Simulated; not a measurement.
# Simulated STM of Pb(110)-(2x1)-N added row

Wanted: filled- and empty-state images of Pb(110)-(2x1)-N added row.

Calculated with an electronic-structure code; plane-wave DFT, PBE, built-in PAW, in the first sound run; inputs show where later runs differ.

This is a report of a sequence of runs, with most program output left out.

## 1. The structure

The cell holds 10 atoms: 9 Pb and 1 N. Cell: a = 4.950 Å, b = 7.000 Å, c = 24.100 Å, α = 90.0°, β = 90.0°, γ = 90.0°. Vacuum lies along c.

## 2. Relaxing the slab

The structure is relaxed first, because levels and dipoles at a surface follow the positions of the outer atoms.

input.yaml reads:

```yaml
crystal:
  lattice:
    - [4.95, 0.0, 0.0]
    - [0.0, 7.0003571337, 0.0]
    - [0.0, 0.0, 24.1003571337]
  atoms:
    - { symbol: Pb, position: [0.0, 0.0, 0.352691869] }
    - { symbol: Pb, position: [0.0, 0.5, 0.352691869] }
    - { symbol: Pb, position: [0.5, 0.25, 0.4253086055] }
    - { symbol: Pb, position: [0.5, 0.75, 0.4253086055] }
    - { symbol: Pb, position: [0.0, 0.0, 0.4979253419] }
    - { symbol: Pb, position: [0.0, 0.5, 0.4979253419] }
    - { symbol: Pb, position: [0.5, 0.25, 0.5705420784] }
    - { symbol: Pb, position: [0.5, 0.75, 0.5705420784] }
    - { symbol: Pb, position: [0.0, 0.0, 0.6431588149] }
    - { symbol: "N", position: [0.5, 0.0, 0.647308131] }
kpoints:
  mp_grid: { grid: [6, 4, 1] }
hamiltonian:
  xc: pbe
scf:
  occupations: { method: fermi_dirac, width: 0.1 }
  convergence: { dr2_threshold: 1.0e-08 }
efield:
  axis: 3
  dipole_correction: true
  ramp_position: 0.97
  ramp_width: 0.06
relax:
  f_tol: 0.015
  max_steps: 90
  constraints: [{ sites: [0, 1, 2, 3] }]
output:
  write_potential: true
  write_density: true
  volumetric_format: npy
```

Command:

```sh
$ dft run input.yaml --threads 4 --pin off --max-ram 6144MiB --backend cpu --events-out ev --progress --plain --runs-dir out
```

It took 92 s on 4 threads of Intel Xeon Platinum 8375C at 2.90GHz (Ice Lake), shared host; peak memory 1.8 GiB; 6 min of CPU time.

This run has no spin polarisation although its electron count is odd.

Relaxation path:

```csv
step,energy less that of the first step (eV),largest force component (eV/Å)
1,0.0000,0.8419
2,-0.1251,0.3936
3,-0.1923,0.1321
4,-0.2028,0.0889
5,-0.2076,0.0401
6,-0.2102,0.0283
7,-0.2108,0.0237
8,-0.2109,0.0023
```

Forces are held to the 4 operations that the run works with; a distortion that breaks them can't arise in this run.

The atoms that moved most (Å):

```
atom     dx      dy      dz  length
 N10  0.000   0.000  -0.397   0.397
 Pb6  0.000   0.000  -0.136   0.136
 Pb9  0.000   0.000   0.087   0.087
 Pb8  0.000  -0.042   0.054   0.069
 Pb7  0.000   0.042   0.054   0.069
 Pb5  0.000   0.000  -0.027   0.027
```

Numbers from this step:

```yaml
energy_at_zero_smearing: -107537.7808 eV
work_function_upper_face: 3.489 eV
work_function_lower_face: 3.584 eV
dipole_along_the_normal: 0.01807 e·Å
step_between_the_vacuum_levels: -0.09435 eV
```

The relaxation took 8 steps and lowered the energy by 0.21 eV; the largest force on the free atoms ends at 0.0023 eV/Å.

The work function of the upper face is 3.49 eV.

## 3. Images and spectra

This step: plane-wave DFT, PBE, built-in PAW; Tersoff-Hamann images.

In the Tersoff-Hamann model the current follows the density of the states between the Fermi level and the bias, at the tip's place. That density is a faint tail, so the mesh is dense, empty bands are added and converged tightly, and narrow windows give the spectrum.

input.yaml reads:

```yaml
crystal:
  lattice:
    - [4.95, 0.0, 0.0]
    - [0.0, 7.0003571337, 0.0]
    - [0.0, 0.0, 24.1003571337]
  atoms:
    - { symbol: Pb, position: [0.0, 0.0, 0.352691869] }
    - { symbol: Pb, position: [0.0, 0.5, 0.352691869] }
    - { symbol: Pb, position: [0.5, 0.25, 0.4253086055] }
    - { symbol: Pb, position: [0.5, 0.75, 0.4253086055] }
    - { symbol: Pb, position: [0.0, 0.0, 0.4968125677] }
    - { symbol: Pb, position: [0.0, 0.5, 0.4922894937] }
    - { symbol: Pb, position: [0.5, 0.2560084471, 0.5727989719] }
    - { symbol: Pb, position: [0.5, 0.7439915529, 0.5727989719] }
    - { symbol: Pb, position: [0.0, 0.0, 0.6467491813] }
    - { symbol: "N", position: [0.5, 0.0, 0.6308470188] }
kpoints:
  mp_grid: { grid: [12, 10, 1] }
hamiltonian:
  xc: pbe
scf:
  occupations: { method: fermi_dirac, width: 0.05 }
  convergence: { dr2_threshold: 1.0e-09 }
  n_extra_bands: 22
efield:
  axis: 3
  dipole_correction: true
  ramp_position: 0.97
  ramp_width: 0.06
output:
  band_densities:
    - { e_range: [-0.05, 0] }
    - { e_range: [-0.4, 0] }
    - { e_range: [-1.2, 0] }
    - { e_range: [0, 0.05] }
    - { e_range: [0, 0.4] }
    - { e_range: [0, 1.2] }
    - { e_range: [-2.0, -1.8] }
    - { e_range: [-1.8, -1.6] }
    - { e_range: [-1.6, -1.4] }
    - { e_range: [-1.4, -1.2] }
    - { e_range: [-1.2, -1.0] }
    - { e_range: [-1.0, -0.8] }
    - { e_range: [-0.8, -0.6] }
    - { e_range: [-0.6, -0.4] }
    - { e_range: [-0.4, -0.2] }
    - { e_range: [-0.2, 0.0] }
    - { e_range: [0.0, 0.2] }
    - { e_range: [0.2, 0.4] }
    - { e_range: [0.4, 0.6] }
    - { e_range: [0.6, 0.8] }
    - { e_range: [0.8, 1.0] }
    - { e_range: [1.0, 1.2] }
    - { e_range: [1.2, 1.4] }
    - { e_range: [1.4, 1.6] }
    - { e_range: [1.6, 1.8] }
    - { e_range: [1.8, 2.0] }
  band_residual_tolerance: 0.0001
  dos: { projected: true, e_range: [-5, 4] }
  write_potential: true
  write_density: true
  volumetric_format: npy
```

Wall time 85 s (4 threads); peak memory 3.8 GiB.

This step gave:

```
energy at zero smearing        : -107537.7553 eV
work function, upper face      : 3.452 eV
work function, lower face      : 3.557 eV
dipole along the normal        : 0.02017 e·Å
decay constant at -0.05 V      : 0.9985 Å⁻¹
decay constant at -0.4 V       : 1.118 Å⁻¹
decay constant at -1.2 V       : 1.173 Å⁻¹
decay constant at +0.05 V      : 1.131 Å⁻¹
decay constant at +0.4 V       : 0.9938 Å⁻¹
decay constant at +1.2 V       : 0.8834 Å⁻¹
step between the vacuum levels : -0.1053 eV
```

Tip height over the top atom over a1 and a2. Constant current at the density 2.474e-06 e/Å^3, sample bias -0.05 V.

Values in Å, 12 rows by 16 columns, each cell a mean:
```
3.52 3.49 3.42 3.28 3.09 2.84 2.68 2.65 2.65 2.65 2.69 2.87 3.11 3.30 3.43 3.50
3.44 3.41 3.33 3.20 3.02 2.78 2.60 2.54 2.53 2.54 2.61 2.81 3.04 3.22 3.34 3.41
3.29 3.26 3.19 3.07 2.90 2.68 2.48 2.37 2.34 2.38 2.50 2.71 2.92 3.08 3.20 3.27
3.09 3.06 3.00 2.89 2.74 2.57 2.40 2.27 2.23 2.28 2.41 2.59 2.76 2.90 3.00 3.07
2.87 2.85 2.80 2.71 2.59 2.47 2.35 2.27 2.24 2.28 2.36 2.48 2.61 2.72 2.80 2.86
2.74 2.72 2.67 2.60 2.51 2.42 2.34 2.28 2.26 2.29 2.34 2.43 2.52 2.61 2.68 2.73
2.79 2.77 2.72 2.64 2.54 2.43 2.34 2.28 2.26 2.28 2.35 2.45 2.55 2.65 2.72 2.77
2.98 2.95 2.89 2.79 2.67 2.52 2.37 2.27 2.23 2.28 2.39 2.53 2.68 2.81 2.90 2.96
3.19 3.17 3.10 2.98 2.82 2.63 2.43 2.30 2.27 2.32 2.45 2.65 2.84 3.00 3.11 3.17
3.37 3.34 3.27 3.14 2.96 2.74 2.54 2.45 2.44 2.46 2.56 2.76 2.98 3.16 3.28 3.35
3.49 3.46 3.38 3.25 3.06 2.82 2.64 2.60 2.61 2.60 2.66 2.84 3.08 3.27 3.39 3.47
3.54 3.51 3.43 3.30 3.10 2.85 2.69 2.67 2.68 2.67 2.70 2.88 3.12 3.32 3.44 3.52
```
Columns: a1 from 0 to 0.944; rows upwards: a2 from 0 to 0.958.

Tip height over the top atom over a1 and a2. Constant current at the density 4.548e-08 e/Å^3, sample bias -0.05 V.

Ten even steps from '_' (4.75 Å) to '@' (5.25 Å):
```
@@@@@@%%##++==--::..::--==++##%%@@@@
@@@@@@%%##++==--::..::--==++##%%@@@@
@@@@%%##**++==::......::==++**##%%@@
%%%%%%##**++--::......::--++**##%%%%
%%%%##**++==--::......::--==++**##%%
####****++==--::......::--==++****##
******++==--::....__....::--==++****
++++++====--::..______..::--====++++
++++====--::....______....::--====++
======----::..__________..::----====
====----::....__________....::----==
====----::....__________....::----==
====----::....__________....::----==
======----::..__________..::----====
++++====--::....______....::--====++
++++++====--::..______..::--====++++
******++==--::....__....::--==++****
####****++==--::......::--==++****##
%%%%##**++==--::......::--==++**##%%
%%%%%%##**++--::......::--++**##%%%%
@@@@%%##**++==::......::==++**##%%@@
@@@@@@%%##++==--::..::--==++##%%@@@@
@@@@@@%%##++==--::..::--==++##%%@@@@
@@@@@@%%##++==--::..::--==++##%%@@@@
```
Columns: a1 from 0 to 0.944; rows upwards: a2 from 0 to 0.958.

Tip height over the top atom over a1 and a2. Constant current at the density 2.765e-05 e/Å^3, sample bias -0.4 V.

Ten even steps from '0' (1.91 Å) to '9' (3.45 Å):
```
999887654445678899
999887654445678899
999887544444578899
999876543334567899
998876543234567889
888876532123567888
888765431013456788
777665321012356677
766654310001345666
665543210001234556
555443210001234455
555433210001233455
555443210001234455
665543210001234556
766654310001345666
777665321012356677
888765431013456788
888876532123567888
998876543234567889
999876543334567899
999887544444578899
999887654445678899
999887654445678899
999987655455678999
```
Columns: a1 from 0 to 0.944; rows upwards: a2 from 0 to 0.958.

Tip height over the top atom over a1 and a2. Constant current at the density 3.166e-07 e/Å^3, sample bias -0.4 V.

Values in Å, 12 rows by 16 columns, each cell a mean:
```
5.27 5.25 5.21 5.15 5.06 4.95 4.84 4.74 4.70 4.75 4.85 4.96 5.07 5.15 5.22 5.25
5.25 5.23 5.19 5.13 5.05 4.94 4.83 4.73 4.69 4.74 4.84 4.95 5.06 5.14 5.20 5.24
5.21 5.19 5.16 5.10 5.01 4.91 4.81 4.71 4.68 4.72 4.82 4.92 5.02 5.10 5.16 5.20
5.14 5.13 5.09 5.03 4.95 4.86 4.76 4.68 4.64 4.69 4.77 4.87 4.96 5.04 5.10 5.13
5.06 5.05 5.01 4.96 4.89 4.80 4.71 4.64 4.61 4.64 4.72 4.81 4.90 4.97 5.02 5.05
5.01 5.00 4.97 4.91 4.85 4.76 4.68 4.61 4.59 4.62 4.69 4.77 4.85 4.92 4.97 5.00
5.03 5.02 4.98 4.93 4.86 4.78 4.69 4.62 4.60 4.63 4.70 4.79 4.87 4.94 4.99 5.02
5.10 5.09 5.05 5.00 4.92 4.83 4.74 4.66 4.63 4.66 4.75 4.84 4.93 5.00 5.06 5.09
5.18 5.16 5.13 5.07 4.99 4.89 4.79 4.70 4.66 4.71 4.80 4.90 5.00 5.07 5.13 5.17
5.23 5.22 5.18 5.12 5.03 4.93 4.82 4.72 4.69 4.73 4.83 4.94 5.04 5.12 5.18 5.22
5.26 5.24 5.21 5.14 5.06 4.95 4.83 4.74 4.70 4.74 4.85 4.96 5.06 5.15 5.21 5.25
5.27 5.25 5.21 5.15 5.06 4.95 4.84 4.74 4.70 4.75 4.85 4.96 5.07 5.16 5.22 5.26
```
Columns: a1 from 0 to 0.944; rows upwards: a2 from 0 to 0.958.

Density over a1 and a2. Constant height 5 Å over the top atom, sample bias -1.2 V.

Values in units of 1e-6 e/Å³, 12 rows by 16 columns, each cell a mean:
```
2.6 2.5 2.3 1.9 1.5 1.1 0.8 0.6 0.6 0.7 0.9 1.2 1.6 1.9 2.3 2.5
2.2 2.1 1.9 1.6 1.3 1.0 0.7 0.6 0.5 0.6 0.8 1.0 1.3 1.6 1.9 2.1
1.6 1.6 1.4 1.2 1.0 0.8 0.6 0.5 0.4 0.5 0.6 0.8 1.0 1.3 1.5 1.6
1.1 1.1 1.0 0.9 0.7 0.6 0.4 0.4 0.3 0.4 0.5 0.6 0.7 0.9 1.0 1.1
0.8 0.8 0.7 0.6 0.5 0.4 0.4 0.3 0.3 0.3 0.4 0.4 0.5 0.6 0.7 0.8
0.6 0.6 0.6 0.5 0.4 0.4 0.3 0.3 0.3 0.3 0.3 0.4 0.4 0.5 0.6 0.6
0.7 0.7 0.6 0.5 0.5 0.4 0.3 0.3 0.3 0.3 0.3 0.4 0.5 0.6 0.6 0.7
0.9 0.9 0.8 0.7 0.6 0.5 0.4 0.3 0.3 0.3 0.4 0.5 0.6 0.7 0.8 0.9
1.4 1.3 1.2 1.0 0.8 0.7 0.5 0.4 0.4 0.4 0.5 0.7 0.9 1.1 1.2 1.3
1.9 1.9 1.7 1.4 1.1 0.9 0.7 0.5 0.5 0.5 0.7 0.9 1.2 1.5 1.7 1.9
2.4 2.3 2.1 1.8 1.4 1.1 0.8 0.6 0.6 0.6 0.8 1.1 1.5 1.8 2.1 2.4
2.7 2.6 2.3 2.0 1.6 1.2 0.9 0.7 0.6 0.7 0.9 1.2 1.6 2.0 2.4 2.6
```
Columns: a1 from 0 to 0.944; rows upwards: a2 from 0 to 0.958.

The local density of states 4 A over the top atom by energy, zero at the Fermi level; values in e/(Å³ eV):

| energy (eV) | mean over the cell | over N (atom 10) | over Pb (atom 9) |
| --- | --- | --- | --- |
| -1.90 | 2.7e-6 | 4.2e-6 | 7.5e-6 |
| -1.70 | 2.7e-6 | 3.2e-6 | 8.2e-6 |
| -1.50 | 3.2e-6 | 2.1e-6 | 1.2e-5 |
| -1.30 | 5.6e-6 | 4.6e-6 | 2.0e-5 |
| -1.10 | 1.3e-5 | 7.7e-6 | 5.4e-5 |
| -0.90 | 1.1e-5 | 2.1e-6 | 4.7e-5 |
| -0.70 | 8.8e-6 | 6.9e-6 | 3.2e-5 |
| -0.50 | 4.5e-6 | 2.1e-6 | 1.2e-5 |
| -0.30 | 8.0e-6 | 3.2e-6 | 2.0e-5 |
| -0.10 | 6.8e-6 | 3.4e-6 | 1.6e-5 |
| -0.03 | 6.7e-6 | 3.8e-6 | 1.6e-5 |
| 0.03 | 1.2e-5 | 9.4e-6 | 1.3e-5 |
| 0.10 | 1.1e-5 | 7.9e-6 | 1.2e-5 |
| 0.30 | 7.8e-5 | 6.8e-5 | 2.2e-4 |
| 0.50 | 1.2e-4 | 1.0e-4 | 3.2e-4 |
| 0.70 | 8.8e-5 | 9.9e-5 | 2.6e-4 |
| 0.90 | 1.7e-4 | 2.2e-4 | 4.6e-4 |
| 1.10 | 1.3e-4 | 1.5e-4 | 3.1e-4 |
| 1.30 | 1.2e-4 | 1.1e-4 | 3.4e-4 |
| 1.50 | 2.5e-4 | 1.7e-4 | 7.7e-4 |
| 1.70 | 4.2e-4 | 3.7e-4 | 9.0e-4 |
| 1.90 | 2.2e-4 | 2.7e-4 | 4.6e-4 |

States from -0.4 to 0 eV. Table of planar mean of the window's density by height over the top atom:

```
height over the top atom (Å)  planar mean of the window's density (e/Å³)
                        1.50                                      7.3e-4
                        1.75                                      4.4e-4
                        2.00                                      2.5e-4
                        2.25                                      1.5e-4
                        2.50                                      8.4e-5
                        2.75                                      4.8e-5
                        3.00                                      2.8e-5
                        3.25                                      1.6e-5
                        3.50                                      9.0e-6
                        3.75                                      5.2e-6
                        4.00                                      2.9e-6
                        4.25                                      1.7e-6
                        4.50                                      9.6e-7
                        4.75                                      5.5e-7
                        5.00                                      3.2e-7
                        5.25                                      1.8e-7
                        5.50                                      1.0e-7
                        5.75                                      6.1e-8
                        6.00                                      3.5e-8
                        6.25                                      2.0e-8
                        6.50                                      1.2e-8
                        6.75                                      6.9e-9
                        7.00                                      4.0e-9
```

Projected DOS per atom over height of the atomic layer and energy from the Fermi level. Layers: Pb2 Pb2 Pb2 Pb2 PbN from below.

Ten even steps from '0' (0.00 states/eV) to '9' (1.21 states/eV), each cell a mean:
```
46653
46552
55542
75563
98695
75454
54344
44345
93457
73545
53436
54433
65545
44324
66545
57545
34545
12359
01114
00001
00000
00000
```
Columns: height of the atomic layer (Å) from 8.5 to 15.4 (not evenly spaced); rows upwards: energy from the Fermi level (eV) from -4.97 to 3.92.

Band density in the cb plane at fractional x = 0.500, with atoms of Pb and N within 0.2 Å of it.

Ten steps, logarithmic in the rise over the least value, from '0' (-0.01 × 1e-2 Å⁻³) to '9' (2.15 × 1e-2 Å⁻³), each cell a mean:
```
11122333322222212222136989753100000000000000
01122233333332222232224666532100000000000000
01112223333233212232212333321100000000000000
00111223332123212222332111111000000000000000
00111123330033221223332211100000000000000000
00111112221233221123332321100000000000000000
00111111222233221123323321100000000000000000
01111111112222221112233321100000000000000000
01111100111122222111223221100000000000000000
01111100011112222111122221100000000000000000
01111101111222222111223321100000000000000000
00111111222233221112223321100000000000000000
00111112221233221123322321100000000000000000
00111122320133221223332221100000000000000000
00111123331023212222332211110000000000000000
01111223332223212232221222211000000000000000
01112233333332222232223444431100000000000000
11122233333322212222136777642100000000000000
11122333222222212221247999853100000000000000
```
Columns run along c (16.0 Å, from fractional 0.27 to 0.93 of the cell), rows up along b (7.0 Å). Atoms in or near the plane, at fractional coordinates: Pb at (0.43, 0.25), Pb at (0.43, 0.75), Pb at (0.57, 0.26), Pb at (0.57, 0.74), N at (0.63, 0.00).

Band density in the cb plane at fractional x = 0.500, with atoms of Pb and N within 0.2 Å of it.

Ten steps, logarithmic in the rise over the least value, from '0' (0.00 Å⁻³) to '9' (0.21 Å⁻³), each cell a mean:
```
00011122222211122222126899742100000000000000
00011122223222122322114676531000000000000000
00011122332332212222112343210000000000000000
00001122323233211222331111100000000000000000
00001122232223211113432210000000000000000000
00001112223333211123332221000000000000000000
00011112222233211123222221000000000000000000
00011122222232211011222211000000000000000000
00011222222222221000112110000000000000000000
00011222222222221000111110000000000000000000
00011122222222211001122210000000000000000000
00011112222233211112222211000000000000000000
00001112222233211123322221000000000000000000
00001112233333211123432210000000000000000000
00001122223223211212332111000000000000000000
00001122322232212221111222210000000000000000
00011122233322122232113555421000000000000000
00011122222221122222125788632000000000000000
00011122221111122221136999742100000000000000
```
Columns run along c (16.0 Å, from fractional 0.27 to 0.93 of the cell), rows up along b (7.0 Å). Atoms in or near the plane, at fractional coordinates: Pb at (0.43, 0.25), Pb at (0.43, 0.75), Pb at (0.57, 0.26), Pb at (0.57, 0.74), N at (0.63, 0.00).

(Continued in part 2 of 2.)

[Logs are printed without paths, hosts, clocks, repeated set-up lines and the standing remarks that a program may print on its own settings, such as how far it seeks lower states.]

[Hosts, paths, dates, database ids (printed as entryN), source tags and the programs' standing remarks are cut or masked in the printed files.]
